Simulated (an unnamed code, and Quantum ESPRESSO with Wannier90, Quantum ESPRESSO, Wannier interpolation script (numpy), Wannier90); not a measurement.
## free-standing square Re monolayer, spacing 2.74 A in the unnamed code and in Quantum ESPRESSO with Wannier90

The same cell of free-standing square Re monolayer, spacing 2.74 A goes through two programs. Which numbers are robust?

Calculated with the unnamed code, and Quantum ESPRESSO with Wannier90; PBE, plane waves, spinors with spin–orbit coupling; Wannier interpolation.

### Step 1. The starting structure

The cell holds 1 atom: 1 Re. Its edges and angles: a = 2.740 Å, b = 2.740 Å, c = 14.000 Å, α = 90.0°, β = 90.0°, γ = 90.0°. model lattice. Vacuum lies along c.

 

### Step 2. Self-consistent run, the unnamed code

Without spin–orbit coupling the anomalous Hall conductivity of a collinear magnet vanishes, so the run uses two-component states. It also sets the energy scale for the windows of the Wannier step. With the coupling on, the direction of the moments lowers the symmetry and decides which components may be finite. A path through the zone is solved too, as a test for the model.

Starting order: parallel moments, majority spin along (0.00, 0.00, 1.00).

The input, input.yaml:

```yaml
crystal:
  lattice:
    - [2.74, 0.0, 0.0]
    - [0.0, 2.74, 0.0]
    - [0.0, 0.0, 14.0]
  atoms:
    - { symbol: Re, position: [0.0, 0.0, 0.5], spin: 1.0, spin_axis: [0.0, 0.0, 1.0] }
kpoints:
  mp_grid: { grid: [8, 8, 1] }
  band_path:
    path: [[0.0, 0.0, 0.0], [0.0, 0.5, 0.0], [0.5, 0.5, 0.0], [0.0, 0.0, 0.0]]
    npoints: 15
scf:
  occupations: { method: fermi_dirac, width: 0.05 }
  n_extra_bands: 13
  max_iter: 120
  mixing: { algorithm: msr1, beta: 0.5 }
hamiltonian:
  xc: pbe
  pseudopotentials: { kind: nc_fr }
magnetization:
  noncollinear: true
  spin_orbit: true
basis:
  ecutwfc: 780.0
output:
  write_bands: true
  eigenvalues: true
checkpoint:
  write: ck
```

Launch:

```sh
dft run input.yaml --threads 2 --pin off --max-ram 6144MiB --backend cpu --events-out ev --progress --plain --runs-dir out
```

Numbers of over 12 decimals in the logs are rounded to 6 here.

Log:

```text
Warning: basis.ecutwfc = 780 eV is below the records' recommended 979.609905 eV, and the density's cutoff is lower with it unless basis.ecutrho_ratio is high enough to keep the records' density cutoff: compare with a run at a higher cutoff
scf.n_extra_bands = 13 over 15 filled bands (N_el = 15.0): the run solves 28 bands
Engine: dft, aarch64-unknown-linux-gnu
Pseudopotentials: kind: nc_fr
[...]
k-point 0: bands = [... 11 lower, -4.4866, -2.9904, -1.8729, -0.2562, 0.1836, 0.2411, 0.5116, 0.7339, ... 9 higher]
  k-point 1: bands = [... 11 lower, -4.1329, -2.8361, -1.7609, -1.1562, -0.7160, 0.3904, 0.9039, 1.1529, ... 9 higher]
  k-point 2: bands = [... 11 lower, -2.9244, -2.4955, -2.4449, -1.8204, -1.1277, 0.4546, 0.4563, 0.9231, ... 9 higher]
  k-point 14: bands = [... 11 lower, -2.4680, -2.3745, -1.9432, -0.6711, 0.6619, 3.8885, 4.1573, 4.4425, ... 9 higher]
[key lines of the parts left out:]
SCF converged after 21 iterations
Magnetization: |M| = 0.9028 μB,  M = (+0.0000, +0.0000, +0.9028) μB
Free energy (F): -2362.545163 eV
Fermi energy:    -1.095017 eV
```

Wall time 88 s (2 threads of Arm Neoverse N1, shared host); peak memory 0.66 GiB; 2.9 min of CPU time.

Read from the output:

- Fermi energy: -1.095 eV
- magnetization: 0.9028 μB

The run ends ferromagnetic, in the typed pattern.

The cutoff lies under the one recommended for these potentials, to save time; total energies need not be converged at it.

### Step 3. Wannier functions

The dense sums are done on a tight-binding model made from this coarse mesh. The frozen window covers the Fermi energy, where the model has to be best; the outer window reaches high to give the trial orbitals states to project on.

Trial orbitals: Re 6s, Re 6p and Re 5d (18 spinor functions). The windows are counted from the Fermi energy of the run before: outer to 38.0 eV above it, frozen to 3.0 eV.

input.yaml, the sections that differ from step 2:

```yaml
kpoints:
  mp_grid: { grid: [8, 8, 1] }
checkpoint:
  read: ck
  post_process_only: true
output:
  wannier:
    kmesh: [5, 5, 1]
    projections:
      - { species: Re, l: s, shell: 6 }
      - { species: Re, l: p, shell: 6 }
      - { species: Re, l: d, shell: 5 }
    seedname: w
    disentanglement:
      window: [-7.19, 36.9]
      frozen_window: [-7.19, 1.9]
      conv_tol: 1.0e-07
      mix: 0.5
    minimise: true
    conv_tol: 1.0e-05
    max_iter: 1500
    write_tb: true
    ahc: { kmesh: [20, 20, 1], sigma_tolerance_s_per_cm: 50.0 }
# crystal, scf, hamiltonian, magnetization, basis: as in step 2
```

Log:

```text
[...]
Re: the file doesn't list 6p, so it is added from the neutral free atom
[...]
Crystal: 1 atoms, lattice volume = 105.106 Å³
Basis set: ecut = 780 eV, 5223 PW (Γ)
Bands: 28, of which v1, the nominal top of the filled ones, is band 15 counted from 1 (14 counted from 0)
Symmetry: 8 space group operations + 8 with time reversal
[...]
k-points: 15 of 64 (time reversal used)
[...]
Wannier search: line search 1 of at most 1500: gauge-dependent spread (as the search counts it) 11.7521963 Å², largest recent change 2.4e0 Å² and fall left 6.3e-2 Å² against conv_tol 1.0e-5 Å², 0 stops escaped
WARN: <dir> by an estimate from the overlaps, the levels of the selected subspace lie 0.020 eV from the frozen bands on average, midway between mesh points. Up to 0.02 eV counts as a good interpolation. More projections, another frozen window or a finer output.wannier.kmesh can bring them closer
[key lines of the parts left out:]
Magnetization: |M| = 0.9028 μB,  M = (+0.0000, +0.0000, +0.9028) μB
Free energy (F): -2362.545163 eV
Fermi energy:    -1.095017 eV
```

Run time: 8.1 min. Hardware: 2 threads; peak memory 1.5 GiB; 16 min of CPU time.

Numbers from this step:

```
gauge-invariant spread                         : 17.88 Å²
total spread                                   : 22.01 Å²
line searches of the spread                    : 39
subspace iterations                            : 307
mean miss of frozen states between mesh points : 0.02045 eV
```

The run warns that some states missed the solver's threshold; the test on the path below shows whether that reached the model.

### Step 4. Interpolation on dense meshes

Now the model is summed over the zone. Several meshes show the convergence; the finer ones use the symmetry of the state to skip equivalent points.

A script picks the subspace from the projections, lowers the spread by a short descent, and takes spin and orbital operators from the orthonormalised projections. Pairs of states closer than 0.02 eV are damped in the spin and orbital sums (the key broadening serves the optics alone). Meshes are rounded to multiples of the Wannier mesh, and the results are averaged over the point group, which imposes its zeros and equalities. The tops of the windows are set anew from the energies on the Wannier mesh. The cell holds 14.0 Å along the normal, vacuum included. Logs give S/cm of that cell; tables and results give the sheet's conductance, and components with a current or field along the normal have no meaning. The axis is that of the majority spin, which the programs print as a positive magnetization.

The input, berry.in:

```
seed = w
model = projections
fermi_energy = -1.09502
temperature = 300
threads = 2
electrons = 7
moments = -0.000 0.000 0.543
meshes = 60 60 1  125 125 1  190 190 1
reduce_mesh = true
outer_window = -7.19 36.76
frozen_window = -7.19 1.90
subspace_iterations = 15
spread_steps = 150
start = atomic
broadening = 0.1
plane = -0.5 -0.5 -0.0  1 0 0  0 1 0
plane_points = 61
node_window = 0.2
node_mesh = 14
tight_binding_limit = true
bands_file = bands.tsv
path = 0 0 0  0 0.5 0  0.5 0.5 0  0 0 0
check_window = 1.5
```

Launch:

```sh
python berry.py berry.in
```

Log:

```text
Wannier interpolation of Berry-phase quantities

 bands 128, functions 18, k-points 25 (5 5 1), neighbours 6
 states in the outer window: 109 to 119; frozen: 10 to 13
 subspace: Omega_I = 17.8789 A^2 after 15 iterations; least singular value of the projections 7.67e-02; spread descent 14 steps; share on the trial orbitals 0.9445
 total spread 29.3773 A^2
   n      centre (A)                     spread (A^2)
   1    0.0000    0.0000    7.0000     1.9373
   2    0.0000    0.0000    7.0000     1.9449
   3    0.0000    0.0000    7.0000     2.8886
   4    0.0000    0.0000    7.0000     2.4428
   5    0.0000    0.0000    7.0000     2.2348
   6    0.0000    0.0000    7.0000     2.2603
[...]
sums are averaged over 16 operations of the point group (8 with time reversal)
 Fermi level of the model for 7 electrons at 300 K: -1.0267 eV (+68 meV from the typed one)

 bands on the path within 1.5 eV of the Fermi level: miss against the run's own, r.m.s. 27.2 meV, largest 124 meV (486 levels)
 model ready after 5 s

 anomalous Hall conductivity at the Fermi level (S/cm)
   mesh            T = 0: yz          zx          xy    |  T: yz          zx          xy       seconds   points summed
   60   60    1          0.0         0.0      -301.0  |         0.0         0.0      -286.1       2.0      3600
  125  125    1          0.0         0.0      -298.8  |         0.0         0.0      -285.3       1.3      2275
  190  190    1          0.0         0.0      -304.3  |         0.0         0.0      -286.0       2.9      5250
 mesh 60 60 1: spin Hall z:xy x:yz y:zx     131.7       4.4      17.7; orbital    1285.8    -230.7     413.9; Nernst   0.000   0.000   1.239
 mesh 125 125 1: spin Hall z:xy x:yz y:zx     132.2       4.2      17.8; orbital    1285.8    -230.9     412.2; Nernst   0.000   0.000   1.245
 mesh 190 190 1: spin Hall z:xy x:yz y:zx     131.8       4.4      17.7; orbital    1286.1    -230.8     414.3; Nernst   0.000   0.000   1.243
 without the off-diagonal position elements, mesh 125 125 1, at T:         0.0         0.0      -286.8
 largest part removed by the averaging on the shifted mesh 60 60 1 (noise of model and mesh): ahc 0, shc 5, ohc 24

 at the Fermi level, T = 300 K: states below 7.001, density of states 1.562 /eV a cell
 anomalous Nernst conductivity yz zx xy (A/(m K)):     0.000     0.000     1.243
 plasma energies xx yy zz (eV):    4.270    4.270    0.000
 spin moment of the model (muB):    0.000    0.000    0.808
 orbital moment about the atoms (muB):   0.0000   0.0000  -0.0123
 spin Hall conductivity ((hbar/e) S/cm); rows current, columns field
   x         0.0        0.0        0.0
             0.0        0.0        4.4
             0.0      -17.7        0.0
   y         0.0        0.0       -4.4
             0.0        0.0        0.0
            17.7        0.0        0.0
   z         0.0      131.8        0.0
          -131.8        0.0        0.0
             0.0        0.0        0.0
 orbital (atom-centred) Hall conductivity ((hbar/e) S/cm); rows current, columns field
   x         0.0        0.0        0.0
             0.0        0.0     -230.8
             0.0     -414.3        0.0
   y         0.0        0.0      230.8
             0.0        0.0        0.0
           414.3        0.0        0.0
   z         0.0     1286.1        0.0
         -1286.1        0.0        0.0
             0.0        0.0        0.0
[...]
curvature map on 61 x 61 points: largest |Omega| x y z (A^2)        0.0        0.0      106.4

 touching points of neighbouring bands within 0.2 eV: 5 found (0 s; the search isn't exhaustive)
    k (fractional)              lower band  E-EF (eV)  Chern number
   0.2974   0.2976   0.0000        8       0.076 line or unresolved
  -0.0544  -0.4001   0.0000        6      -0.042 line or unresolved
  -0.4001  -0.0544   0.0000        6      -0.042 line or unresolved
  -0.2830  -0.3314   0.0000        8       0.096 line or unresolved
  -0.3314  -0.2830   0.0000        8       0.096 line or unresolved

 done after 13 s
```

It took 14 s on 2 threads; peak memory 0.24 GiB.

Counting electrons on the dense mesh moves the Fermi energy by +68 meV from the typed one; the mesh and smearing of the self-consistent run and the miss of the model all enter. All sums of the script use the moved value.

The model follows the run's bands within 1.5 eV of the Fermi energy to 27 meV r.m.s. and 124 meV at worst, inside the 50 and 400 meV that were set as limits.

On the meshes from coarse to fine the Hall conductance at 300 K reads -1.034, -1.031 and -1.033 e²/h. The last step changes it by under 1 %, so at the Fermi energy the sum has settled for this model.

On the meshes from coarse to fine the spin Hall component z:xy at 300 K reads 0.476, 0.478 and 0.476 (hbar/e) e²/h. The last step changes it by under 1 %, so at the Fermi energy the sum has settled for this model.

T = 300 K, mesh [190, 190, 1]. The anomalous Hall conductivity, xy by shift of the Fermi energy, zero at the neutral filling:

```csv
shift of the Fermi energy (eV),"anomalous Hall conductivity, xy (e²/h)"
-1.50,1.26
-1.40,1.56
-1.35,1.39
-1.25,0.552
-1.20,0.376
-1.10,0.299
-1.00,-0.106
-0.95,-0.172
-0.85,-0.287
-0.75,-0.636
-0.70,-1.04
-0.60,-1.81
-0.55,-1.36
-0.45,-0.349
-0.35,0.093
-0.30,0.271
-0.20,0.22
-0.10,-0.255
-0.05,-0.665
0.00,-1.03
0.05,-1.28
0.10,-1.40
0.20,-1.35
0.30,-1.14
0.35,-1.20
0.45,-1.51
0.55,-1.18
0.60,-1.10
0.70,-1.15
0.75,-0.53
0.85,0.48
0.95,0.61
1.00,0.438
1.10,0.402
1.20,0.625
1.25,0.312
1.35,-0.394
1.40,-0.624
1.50,-0.887
```

T = 300 K, mesh [190, 190, 1]. Spin Hall conductivity, z:xy against shift of the Fermi energy, zero at the neutral filling:

```
shift of the Fermi energy (eV)  spin Hall conductivity, z:xy ((hbar/e) e²/h)
                         -1.50                                         -1.99
                         -1.40                                         -1.98
                         -1.30                                         -1.85
                         -1.20                                         -1.42
                         -1.10                                         -1.17
                         -1.00                                        -0.596
                         -0.90                                        -0.368
                         -0.80                                        -0.129
                         -0.65                                         0.646
                         -0.55                                         0.973
                         -0.45                                         0.951
                         -0.35                                         0.951
                         -0.25                                         0.726
                         -0.15                                         0.503
                         -0.05                                         0.486
                          0.00                                         0.476
                          0.05                                         0.472
                          0.15                                         0.482
                          0.25                                         0.581
                          0.35                                         0.718
                          0.45                                          0.92
                          0.55                                          1.34
                          0.65                                          1.18
                          0.80                                          1.02
                          0.90                                         0.851
                          1.00                                          0.45
                          1.10                                         0.214
                          1.20                                         0.217
                          1.30                                         0.385
                          1.40                                         0.565
                          1.50                                         0.607
```

### Step 5. Self-consistent run, Quantum ESPRESSO

The second program starts from the same cell and the same pattern of moments (typed as fractions of the valence charge, somewhat larger).

Starting order: parallel moments, majority spin along (0.00, 0.00, 1.00).

The input, scf.in:

```
&control
  calculation = 'scf', prefix = 'w', outdir = './tmp', pseudo_dir = './pseudo'
/
&system
  ibrav = 0, nat = 1, ntyp = 1
  ecutwfc = 61
  occupations = 'smearing', smearing = 'mp', degauss = 0.009996
  nbnd = 29
  noncolin = .true., lspinorb = .true.
  starting_magnetization(1) = 0.100, angle1(1) = 0.0000, angle2(1) = 0.0000
/
&electrons
  conv_thr = 1e-09, mixing_beta = 0.7, mixing_mode = 'plain', electron_maxstep = 100
/
CELL_PARAMETERS angstrom
 2.74000000 0.00000000 0.00000000
 0.00000000 2.74000000 0.00000000
 0.00000000 0.00000000 14.00000000
ATOMIC_SPECIES
 Re 1.0 Re.upf
ATOMIC_POSITIONS crystal
 Re 0.00000000 0.00000000 0.50000000
K_POINTS automatic
 8 8 1 0 0 0
```

Launch:

```sh
OMP_NUM_THREADS=1 mpirun -n 2 pw.x -nk 2 -in scf.in > scf.out
```

Log:

```text
[excerpt: banner, timings and solver notes left out]
Program PWSCF v.7.5 starts
     bravais-lattice index     =            0
     lattice parameter (alat)  =       5.1778  a.u.
     unit-cell volume          =     709.2931 (a.u.)^3
     number of atoms/cell      =            1
     number of atomic types    =            1
     number of electrons       =        15.00
     number of Kohn-Sham states=           29
[...]
Called by *egterg:
     Called by h_psi:
     General routines
     Parallel routines
=------------------------------------------------------------------------------=
   JOB DONE.
=------------------------------------------------------------------------------=
=------------------------------------------------------------------------------=
   JOB DONE.
=------------------------------------------------------------------------------=
[key lines of the parts left out:]
total magnetization       =     0.00    -0.00     0.93 Bohr mag/cell
!    total energy              =    -173.64347515 Ry
the Fermi energy is    -1.0885 ev
convergence has been achieved in  24 iterations
```

This step gave:

- Fermi energy: -1.089 eV
- magnetization: 0, 0, 0.93 μB
- absolute magnetization: 0.94 μB

The run ends ferromagnetic, in the typed pattern.

### Step 6. Non-self-consistent run

This interface needs every point of a uniform mesh, without symmetry, and many empty states for the outer window.

The input, nscf.in:

```
&control
  calculation = 'nscf', prefix = 'w', outdir = './tmp', pseudo_dir = './pseudo', verbosity = 'low'
/
&system
  ibrav = 0, nat = 1, ntyp = 1
  ecutwfc = 61
  occupations = 'smearing', smearing = 'mp', degauss = 0.009996
  nbnd = 89
  noncolin = .true., lspinorb = .true.
  starting_magnetization(1) = 0.100, angle1(1) = 0.0000, angle2(1) = 0.0000
  nosym = .true., noinv = .true.
/
&electrons
  conv_thr = 1e-09, mixing_beta = 0.7, mixing_mode = 'plain', electron_maxstep = 100, diago_full_acc = .true.
/
CELL_PARAMETERS angstrom
 2.74000000 0.00000000 0.00000000
 0.00000000 2.74000000 0.00000000
 0.00000000 0.00000000 14.00000000
ATOMIC_SPECIES
 Re 1.0 Re.upf
ATOMIC_POSITIONS crystal
 Re 0.00000000 0.00000000 0.50000000
K_POINTS crystal
25
 0.0000000000 0.0000000000 0.0000000000 0.04000000
 0.0000000000 0.2000000000 0.0000000000 0.04000000
 0.0000000000 0.4000000000 0.0000000000 0.04000000
 ... (the rest of the uniform mesh)
```

Launch:

```sh
OMP_NUM_THREADS=1 mpirun -n 2 pw.x -nk 2 -in nscf.in > nscf.out
```

Log:

```text
[excerpt: banner, timings and solver notes left out]
[banner, memory and clock lines left out]
     bravais-lattice index     =            0
     lattice parameter (alat)  =       5.1778  a.u.
     unit-cell volume          =     709.2931 (a.u.)^3
     number of atoms/cell      =            1
     number of atomic types    =            1
     number of electrons       =        15.00
     number of Kohn-Sham states=           89
     kinetic-energy cutoff     =      61.0000  Ry
     charge density cutoff     =     244.0000  Ry
[...]
20.8208  21.1141  21.2004  21.4365  21.5955  21.6696  21.6970  21.7966
    21.8369  21.9425  23.2451  23.4585  23.8264  23.9919  24.4844  24.5102
    25.1037  25.2595  25.4743  25.7522  26.8852  27.1416  27.3264  27.4307
    27.6468  27.7020  28.4740  28.7420  28.8896  29.0106  29.5695  29.8306
    29.8584
     the Fermi energy is    -0.9310 ev
     (compare with:    -1.0885 eV, computed in scf)
     XML data file, pseudopotentials, collected wavefunctions
```

(Continued in part 2 of 2.)

[Logs and program files are shortened in this print: banners, set-up blocks, solver, clock and traceback lines can be left out without a mark of their own.]

[Logs are printed without paths, hosts, clocks, repeated set-up lines and the standing remarks that a program may print on its own settings, such as how far it seeks lower states.]

[Hosts, paths, dates, database ids (printed as entryN), source tags and the programs' standing remarks are cut or masked in the printed files.]

[Where a cell is said to come from a database of computed structures, the database is the Materials Project.]

[Lattice constants of own cells that a recipe calls measured were typed without a cited source.]
